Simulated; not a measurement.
# Metal on semiconductor: SiC/AlN/TiB2, part 4 of 5

Is SiC/AlN/TiB2 a contact for electrons or for holes? The semiconductor is SiC zinc blende(111), undoped, with its far face capped by hydrogen, and the metal is TiB2 AlB2(0001), with AlN zinc blende(111) between them (whole bilayers). After relaxation the nearest pair at the metal is B–Al at 2.63 Å, at a slant. The common net has a side of 3.097 Å, which strains the semiconductor by +0.0 %, the layer between by -0.5 % and the metal by +2.2 %, against typed lattice constants near PBE's. The first steps treat the bulk crystals alone.

PBE DFT, plane waves, PAW files (the session's first sound run).

So far, channels of the lower lead: step 5 (T(E) from the semiconductor into the metal, atomic planes …) 0.0278.

**6. The contact's transmission, atomic planes in the barrier 6, gap between the electrodes 9.65 Å**

Level of this step: PBE DFT, plane waves, PAW files; ballistic transmission by layer matching between semi-infinite leads.

System of this step: SiC/AlN/TiB2. The cell holds 39 atoms: 7 C, 7 Si, 3 N, 3 Al, 12 B, 6 Ti and 1 H. Cell: a = 3.097 Å, b = 3.097 Å, c = 58.090 Å, α = 90.0°, β = 90.0°, γ = 120.0°. Regions: left electrode, 14 atoms (7 C and 7 Si); barrier, 6 atoms (3 N and 3 Al); right electrode, 18 atoms (12 B and 6 Ti). Vacuum lies along c.

A thicker layer between them.

The input, input.yaml:

```yaml
crystal:
  lattice:
    - [3.097, 0.0, 0.0]
    - [-1.5485, 2.6820806755, 0.0]
    - [0.0, 0.0, 58.0900685611]
  atoms:
    - { symbol: C, position: [0.66666667, 0.33333333, 0.1394386373] }
    - { symbol: Si, position: [0.0, 0.0, 0.1503201761] }
    - { symbol: C, position: [0.0, 0.0, 0.1829688395] }
    - { symbol: Si, position: [0.33333333, 0.66666667, 0.1938503783] }
    - { symbol: C, position: [0.33333333, 0.66666667, 0.2264990417] }
    - { symbol: Si, position: [0.66666667, 0.33333333, 0.2373805805] }
    - { symbol: C, position: [0.66666667, 0.33333333, 0.2700292439] }
    - { symbol: Si, position: [0.0, 0.0, 0.2809107827] }
    - { symbol: C, position: [0.0, 0.0, 0.3135594461] }
    - { symbol: Si, position: [0.33333333, 0.66666667, 0.3244409849] }
    - { symbol: C, position: [0.33333333, 0.66666667, 0.3570896483] }
    - { symbol: Si, position: [0.66666667, 0.33333333, 0.3679711871] }
    - { symbol: C, position: [0.66666667, 0.33333333, 0.400827402] }
    - { symbol: Si, position: [0.0, 0.0, 0.4111613972] }
    - { symbol: "N", position: [0.0, 0.0, 0.4421060924] }
    - { symbol: Al, position: [0.33333333, 0.66666667, 0.4542252544] }
    - { symbol: "N", position: [0.33333333, 0.66666667, 0.4860781679] }
    - { symbol: Al, position: [0.66666667, 0.33333333, 0.4982510469] }
    - { symbol: "N", position: [0.66666667, 0.33333333, 0.5301931917] }
    - { symbol: Al, position: [0.0, 0.0, 0.543512838] }
    - { symbol: B, position: [0.33333333, 0.66666667, 0.5768263677] }
    - { symbol: B, position: [0.66666667, 0.33333333, 0.5777823379] }
    - { symbol: Ti, position: [0.0, 0.0, 0.6046249565] }
    - { symbol: B, position: [0.33333333, 0.66666667, 0.6320959386] }
    - { symbol: B, position: [0.66666667, 0.33333333, 0.6320959386] }
    - { symbol: Ti, position: [0.0, 0.0, 0.6595849981] }
    - { symbol: B, position: [0.33333333, 0.66666667, 0.6870740576] }
    - { symbol: B, position: [0.66666667, 0.33333333, 0.6870740576] }
    - { symbol: Ti, position: [0.0, 0.0, 0.7145631171] }
    - { symbol: B, position: [0.33333333, 0.66666667, 0.7420521765] }
    - { symbol: B, position: [0.66666667, 0.33333333, 0.7420521765] }
    - { symbol: Ti, position: [0.0, 0.0, 0.769541236] }
    - { symbol: B, position: [0.33333333, 0.66666667, 0.7970302955] }
    - { symbol: B, position: [0.66666667, 0.33333333, 0.7970302955] }
    - { symbol: Ti, position: [0.0, 0.0, 0.824519355] }
    - { symbol: B, position: [0.33333333, 0.66666667, 0.8520084145] }
    - { symbol: B, position: [0.66666667, 0.33333333, 0.8520084145] }
    - { symbol: Ti, position: [0.0, 0.0, 0.879497474] }
    - { symbol: H, position: [0.66666667, 0.33333333, 0.120502526] }
kpoints:
  mp_grid: { grid: [12, 12, 1] }
scf:
  occupations: { method: fermi_dirac, width: 0.1 }
  max_iter: 150
hamiltonian:
  xc: pbe
efield:
  axis: 3
  dipole_correction: true
output:
  transmission:
    kmesh: [18, 18]
    e_range: [-2.5, 2.5]
    de: 0.05
    leads: [[5, 7], [29, 32]]
  dos: { projected: true, e_range: [-6, 5], de: 0.05 }
  write_potential: true
  write_density: true
  volumetric_format: npy
```

Launch:

```bash
$ dft run input.yaml --threads 4 --pin off --max-ram 16384MiB --backend cpu --events-out ev --progress --plain --runs-dir out
```

Numbers of over 12 decimals in the logs are rounded to 6 here.

The log of the run:

```text
[...]
Crystal: 39 atoms, lattice volume = 482.520 Å³
Basis set: ecut = 420 eV, 9375 PW (Γ)
Bands: 134, of which v1, the nominal top of the filled ones, is band 95 counted from 1 (94 counted from 0)
Symmetry: 6 space group operations
[...]
k-points: 19 of 144 (time reversal used)
[...]
SCF iter   1: F=—  HF=-25882.910739 eV  |F-HF|=—  |Δ(HF+E_count)|=         —  Δρ=4.03e-3  dr2=1.85e0  ethr=1.77e-3  p=-0.107 e·Å  D=-4.02e-2 V/Å  ΔV_dip=2.33 eV  dr2_dipole=4.23e-1  V_vac-E_F(+/−)=4.68/2.35 eV  ⟨swp⟩=11.6  Hψ=15158  notcnv=0  defer=94
[...]
SCF iter  15: F=-25882.817324 eV  HF=-25882.817324 eV  |F-HF|=1.17e-8  |Δ(HF+E_count)|=   3.52e-9  Δρ=1.60e-6  dr2=3.86e-8  ethr=5.29e-11  p=-0.085 e·Å  D=-3.17e-2 V/Å  ΔV_dip=1.84 eV  dr2_dipole=4.35e-9  V_vac-E_F(+/−)=4.57/2.75 eV  ⟨swp⟩=20.1  Hψ=10778  notcnv=0
[...]
SCF 1 converged in 15 iterations: F = -25882.817324 eV  dr2 = 3.86e-8
[...]
transmission: 155 of 1517 steps passed
transmission: 307 of 1517 steps passed
[...]
transmission: 1517 of 1517 steps passed
[...]
SCF converged after 15 iterations
Free energy (F): -25882.817324 eV
[...]
Internal energy: -25882.648302 eV  (E = F + TS)
E sigma→0 (E₀):  -25882.732813 eV
Entropy (-TS):   -0.169023 eV (-4.334 meV/atom)
Fermi energy:    8.637888 eV
Dipole field:    D = -0.031777 V/Å  (p = -0.084737 e·Å, saw-weighted, corrected)
Work function:   Φ+ = 4.5687 eV (in doubt: plateau slope 1.5e-1 eV/Å)   Φ− = 2.7456 eV
[...]
--- Band table (eV; the first three rows and the last of 19) ---
  k-point 0: bands = [... 91 lower, 8.4018, 8.4224, 8.6685, 8.6685, 8.8154, 9.0522, 9.0522, 9.3075, ... 35 higher]
  k-point 1: bands = [... 91 lower, 8.5032, 8.6625, 8.8189, 8.9472, 8.9903, 9.0420, 9.2134, 9.4180, ... 35 higher]
  k-point 2: bands = [... 91 lower, 8.0935, 8.1224, 8.4612, 8.4980, 9.3588, 9.3908, 9.5459, 9.5649, ... 35 higher]
  k-point 18: bands = [... 91 lower, 6.9080, 7.4869, 7.9753, 8.7184, 8.7185, 10.2384, 10.2634, 10.3310, ... 35 higher]
--- Transmission ---
  basis      : 73 plane waves across, 41 finite elements along
  points     : 37, standing for a mesh of 18 x 18
[...]
channels       : 2.777778e-2 a spin
[...]
slowest decay  : 0.0711 /Å at (0.4444, 0.0556)
[...]
channels       : 2.685185e-1 a spin
[...]
slowest decay  : 0.0496 /Å at (0.2778, 0.2222)
  junction   : crystal 0 to crystal 1, 16.95 to 40.01 Å
    transmission   : 0.000000e0 a spin
[...]
```

Wall time 3 min (4 threads of Arm Neoverse V1, shared host); peak memory 2.5 GiB; 12 min of CPU time.

Numbers from this step:

* free energy: -25882.8173 eV
* Fermi energy: 8.638 eV
* potential step in the lower lead: 115.3 meV
* potential step in the upper lead: 26.4 meV

One spin. Transmission, zone mean against energy, zero at the Fermi level:

energy (eV), transmission, zone mean and a bar:
```
   -2.400      0.006 ##
   -2.200      0.005 #
   -2.000      0.001 
   -1.800      0.001 
   -1.600      0.000 
   -1.400      0.000 
   -1.200      0.000 
   -1.000      0.000 
   -0.800      0.000 
   -0.600      0.000 
   -0.400      0.000 
   -0.200      0.000 
    0.000      0.000 
    0.200      0.000 
    0.400      0.000 
    0.600      0.000 
    0.800      0.002 #
    1.000      0.011 ###
    1.200      0.030 #######
    1.400      0.028 #######
    1.500      0.032 ########
    1.600      0.015 ####
    1.800      0.023 ######
    2.000      0.050 ############
    2.200      0.082 ####################
    2.400      0.124 ##############################
```

One spin. The open channels, zone mean by energy, zero at the Fermi level:

| energy (eV) | lower lead | upper lead |
| --- | --- | --- |
| -2.400 | 0.824 | 0.901 |
| -2.200 | 0.620 | 0.735 |
| -2.000 | 0.472 | 0.744 |
| -1.800 | 0.287 | 0.744 |
| -1.600 | 0.0648 | 0.799 |
| -1.400 | 0 | 0.917 |
| -1.200 | 0 | 0.843 |
| -1.000 | 0 | 0.657 |
| -0.800 | 0 | 0.620 |
| -0.600 | 0 | 0.614 |
| -0.400 | 0 | 0.225 |
| -0.200 | 0 | 0.287 |
| 0.000 | 0.0278 | 0.269 |
| 0.200 | 0.0648 | 0.472 |
| 0.400 | 0.120 | 0.676 |
| 0.600 | 0.176 | 0.830 |
| 0.800 | 0.213 | 1.03 |
| 1.000 | 0.306 | 1.09 |
| 1.200 | 0.343 | 1.16 |
| 1.400 | 0.361 | 1.37 |
| 1.600 | 0.472 | 1.54 |
| 1.800 | 0.565 | 1.64 |
| 2.000 | 0.602 | 1.96 |
| 2.200 | 0.639 | 2.00 |
| 2.400 | 0.843 | 1.85 |

Projected DOS an atom over height of the atomic layer and energy from the Fermi level. Layers: H C Si C Si C Si C Si C Si C Si C Si N Al N Al N Al B2 Ti B2 Ti B2 Ti B2 Ti B2 Ti B2 Ti; projections on atoms miss part of the total, and the computed bands can run out at the top of the range; a column is the mean of 3 neighbouring layers, the last of those left over.

Ten even steps from '0' (0.00 states/eV) to '9' (1.79 states/eV), each cell a mean:
```
11111012212
11111121322
11112111323
11212113525
00011116959
00101104956
00001002537
00000003426
00000001314
00000000104
00000001104
00000001212
00000002213
00000012212
12110022212
13220022433
13231222232
13232322222
13232422121
13232411121
12122411111
11122311111
```
Columns: height of the atomic layer (Å) from 7.94 to 49.5 (not evenly spaced); rows upwards: energy from the Fermi level (eV) from -6 to 5.

The semiconductor's channels close between -1.55 and -0.15 eV. In the worse lead the potential repeats within 115 meV, which the program flags as too much for a lead, so a field runs through the lead, as a polar stacking gives, or the lead is short. At one or more of this run's solves the program warned of density in the dipole ramp over its bound, where dipole, forces and levels can be off.

**7. The contact's transmission, atomic planes in the barrier 8, gap between the electrodes 12.21 Å**

System of this step: SiC/AlN/TiB2. The cell holds 41 atoms: 7 C, 7 Si, 4 N, 4 Al, 12 B, 6 Ti and 1 H. Its edges and angles: a = 3.097 Å, b = 3.097 Å, c = 60.653 Å, α = 90.0°, β = 90.0°, γ = 120.0°. Regions: left electrode, 14 atoms (7 C and 7 Si); barrier, 8 atoms (4 N and 4 Al); right electrode, 18 atoms (12 B and 6 Ti). Vacuum lies along c.

A thicker layer between them.

The input, input.yaml:

```yaml
crystal:
  lattice:
    - [3.097, 0.0, 0.0]
    - [-1.5485, 2.6820806755, 0.0]
    - [0.0, 0.0, 60.6527133183]
  atoms:
    - { symbol: C, position: [0.66666667, 0.33333333, 0.1335471994] }
    - { symbol: Si, position: [0.0, 0.0, 0.1439689811] }
    - { symbol: C, position: [0.0, 0.0, 0.175238202] }
    - { symbol: Si, position: [0.33333333, 0.66666667, 0.1856599837] }
    - { symbol: C, position: [0.33333333, 0.66666667, 0.2169292047] }
    - { symbol: Si, position: [0.66666667, 0.33333333, 0.2273509863] }
    - { symbol: C, position: [0.66666667, 0.33333333, 0.2586202073] }
    - { symbol: Si, position: [0.0, 0.0, 0.269041989] }
    - { symbol: C, position: [0.0, 0.0, 0.30031121] }
    - { symbol: Si, position: [0.33333333, 0.66666667, 0.3107329916] }
    - { symbol: C, position: [0.33333333, 0.66666667, 0.3420022126] }
    - { symbol: Si, position: [0.66666667, 0.33333333, 0.3524239942] }
    - { symbol: C, position: [0.66666667, 0.33333333, 0.3838919974] }
    - { symbol: Si, position: [0.0, 0.0, 0.3937893698] }
    - { symbol: "N", position: [0.0, 0.0, 0.4234266172] }
    - { symbol: Al, position: [0.33333333, 0.66666667, 0.435033731] }
    - { symbol: "N", position: [0.33333333, 0.66666667, 0.4655408234] }
    - { symbol: Al, position: [0.66666667, 0.33333333, 0.4771993847] }
    - { symbol: "N", position: [0.66666667, 0.33333333, 0.5077919383] }
    - { symbol: Al, position: [0.0, 0.0, 0.5194504995] }
    - { symbol: "N", position: [0.0, 0.0, 0.5500430531] }
    - { symbol: Al, position: [0.33333333, 0.66666667, 0.5627999295] }
    - { symbol: B, position: [0.66666667, 0.33333333, 0.5947059255] }
    - { symbol: B, position: [0.0, 0.0, 0.5956215048] }
    - { symbol: Ti, position: [0.33333333, 0.66666667, 0.6213299929] }
    - { symbol: B, position: [0.66666667, 0.33333333, 0.6476402954] }
    - { symbol: B, position: [0.0, 0.0, 0.6476402954] }
    - { symbol: Ti, position: [0.33333333, 0.66666667, 0.6739679114] }
    - { symbol: B, position: [0.66666667, 0.33333333, 0.7002955275] }
    - { symbol: B, position: [0.0, 0.0, 0.7002955275] }
    - { symbol: Ti, position: [0.33333333, 0.66666667, 0.7266231436] }
    - { symbol: B, position: [0.66666667, 0.33333333, 0.7529507597] }
    - { symbol: B, position: [0.0, 0.0, 0.7529507597] }
    - { symbol: Ti, position: [0.33333333, 0.66666667, 0.7792783757] }
    - { symbol: B, position: [0.66666667, 0.33333333, 0.8056059918] }
    - { symbol: B, position: [0.0, 0.0, 0.8056059918] }
    - { symbol: Ti, position: [0.33333333, 0.66666667, 0.8319336079] }
    - { symbol: B, position: [0.66666667, 0.33333333, 0.8582612239] }
    - { symbol: B, position: [0.0, 0.0, 0.8582612239] }
    - { symbol: Ti, position: [0.33333333, 0.66666667, 0.88458884] }
    - { symbol: H, position: [0.66666667, 0.33333333, 0.11541116] }
kpoints:
  mp_grid: { grid: [12, 12, 1] }
scf:
  occupations: { method: fermi_dirac, width: 0.1 }
  max_iter: 150
hamiltonian:
  xc: pbe
efield:
  axis: 3
  dipole_correction: true
output:
  transmission:
    kmesh: [18, 18]
    e_range: [-2.5, 2.5]
    de: 0.05
    leads: [[5, 7], [31, 34]]
  dos: { projected: true, e_range: [-6, 5], de: 0.05 }
  write_potential: true
  write_density: true
  volumetric_format: npy
```

The log of the run:

```text
[...]
Crystal: 41 atoms, lattice volume = 503.806 Å³
Basis set: ecut = 420 eV, 9791 PW (Γ)
Bands: 140, of which v1, the nominal top of the filled ones, is band 99 counted from 1 (98 counted from 0)
Symmetry: 6 space group operations
[...]
k-points: 19 of 144 (time reversal used)
[...]
points     : 37, standing for a mesh of 18 x 18
[...]
channels       : 2.777778e-2 a spin
[...]
slowest decay  : 0.0725 /Å at (0.4444, 0.0556)
[...]
channels       : 2.685185e-1 a spin
[...]
slowest decay  : 0.0496 /Å at (0.2778, 0.2222)
  junction   : crystal 0 to crystal 1, 16.95 to 42.58 Å
    transmission   : 0.000000e0 a spin
[...]
[key lines of the parts left out:]
SCF converged after 17 iterations
Free energy (F): -26806.971474 eV
Fermi energy:    8.668561 eV
Dipole field:    D = -0.030274 V/Å  (p = -0.084290 e·Å, saw-weighted, corrected)
Work function:   Φ+ = 4.5405 eV (in doubt: plateau slope 2.8e-1 eV/Å)   Φ− = 2.7478 eV
```

Run time: 3.4 min. Hardware: 4 threads; peak memory 2.7 GiB.

One spin. Table of transmission, zone mean by energy, zero at the Fermi level:

| energy (eV) | transmission, zone mean |
| --- | --- |
| -2.50 | 0.00409 |
| -2.35 | 0.00276 |
| -2.25 | 8.0e-4 |
| -2.10 | 7.9e-4 |
| -1.95 | 1.1e-4 |
| -1.80 | 8.7e-5 |
| -1.70 | 5.9e-5 |
| -1.55 | 7.7e-6 |
| -1.40 | 0 |
| -1.30 | 0 |
| -1.15 | 0 |
| -1.00 | 0 |
| -0.90 | 0 |
| -0.75 | 0 |
| -0.60 | 0 |
| -0.45 | 0 |
| -0.35 | 0 |
| -0.20 | 0 |
| -0.05 | 0 |
| 0.00 | 0 |
| 0.05 | 0 |
| 0.20 | 0 |
| 0.35 | 0 |
| 0.45 | 0 |
| 0.60 | 3.9e-5 |
| 0.75 | 4.8e-4 |
| 0.90 | 0.00171 |
| 1.00 | 0.00436 |
| 1.15 | 0.0364 |
| 1.30 | 0.0319 |
| 1.40 | 0.0227 |
| 1.55 | 0.0136 |
| 1.70 | 0.0141 |
| 1.80 | 0.0182 |
| 1.95 | 0.0276 |
| 2.10 | 0.0381 |
| 2.25 | 0.0509 |
| 2.35 | 0.0647 |
| 2.50 | 0.0978 |

The semiconductor's channels close between -1.55 and -0.15 eV. In the worse lead the potential repeats within 114 meV, which the program flags as too much for a lead, so a field runs through the lead, as a polar stacking gives, or the lead is short. At one or more of this run's solves the program warned of density in the dipole ramp over its bound, where dipole, forces and levels can be off.

**8. Side by side**

Times are for 4 threads of Arm Neoverse V1, shared host. The series side by side:

| no. | gap between the electrodes (Å) | potential step in the lower lead (meV) | time | memory (GiB) |
| --- | --- | --- | --- | --- |
| 1 | 7.09 | 111.6 | 2.7 min | 2.3 |
| 2 | 9.65 | 115.3 | 3 min | 2.5 |
| 3 | 12.21 | 113.8 | 3.4 min | 2.7 |

The runs together. Transmission, zone mean against energy, zero at the Fermi level:

| energy (eV) | 7.09 | 9.65 | 12.21 |
| --- | --- | --- | --- |
| -2.50 | 0.0524 | 0.0213 | 0.00409 |
| -2.35 | 0.0255 | 0.00511 | 0.00276 |
| -2.25 | 0.0209 | 0.00479 | 8.0e-4 |
| -2.10 | 0.00562 | 0.00278 | 7.9e-4 |
| -1.95 | 3.1e-4 | 1.0e-4 | 1.1e-4 |
| -1.80 | 0.00140 | 7.2e-4 | 8.7e-5 |
| -1.70 | 0.00110 | 2.2e-4 | 5.9e-5 |
| -1.55 | 9.9e-5 | 2.5e-5 | 7.7e-6 |
| -1.40 | 0 | 0 | 0 |
| -1.30 | 0 | 0 | 0 |
| -1.15 | 0 | 0 | 0 |
| -1.00 | 0 | 0 | 0 |
| -0.90 | 0 | 0 | 0 |
| -0.75 | 0 | 0 | 0 |
| -0.60 | 0 | 0 | 0 |
| -0.45 | 0 | 0 | 0 |
| -0.35 | 0 | 0 | 0 |
| -0.20 | 0 | 0 | 0 |
| -0.05 | 0 | 0 | 0 |
| 0.00 | 0 | 0 | 0 |
| 0.05 | 0 | 0 | 0 |
| 0.20 | 0 | 0 | 0 |
| 0.35 | 0 | 0 | 0 |
| 0.45 | 0 | 0 | 0 |
| 0.60 | 0.00283 | 1.2e-4 | 3.9e-5 |
| 0.75 | 0.0188 | 0.00140 | 4.8e-4 |
| 0.90 | 0.0325 | 0.00442 | 0.00171 |
| 1.00 | 0.0717 | 0.0107 | 0.00436 |
| 1.05 | 0.0757 | 0.0152 | 0.00640 |
| 1.15 | 0.0484 | 0.0281 | 0.0364 |
| 1.30 | 0.0593 | 0.0278 | 0.0319 |
| 1.40 | 0.0533 | 0.0282 | 0.0227 |
| 1.55 | 0.0402 | 0.0147 | 0.0136 |
| 1.70 | 0.0458 | 0.0177 | 0.0141 |
| 1.80 | 0.0591 | 0.0232 | 0.0182 |
| 1.95 | 0.0815 | 0.0432 | 0.0276 |
| 2.10 | 0.106 | 0.0643 | 0.0381 |
| 2.25 | 0.128 | 0.0903 | 0.0509 |
| 2.35 | 0.181 | 0.110 | 0.0647 |
| 2.50 | 0.265 | 0.158 | 0.0978 |

[end of part 4 of 5]

[Logs are printed without paths, hosts, clocks, repeated set-up lines and the standing remarks that a program may print on its own settings, such as how far it seeks lower states.]

[Hosts, paths, dates, database ids (printed as entryN), source tags and the programs' standing remarks are cut or masked in the printed files.]
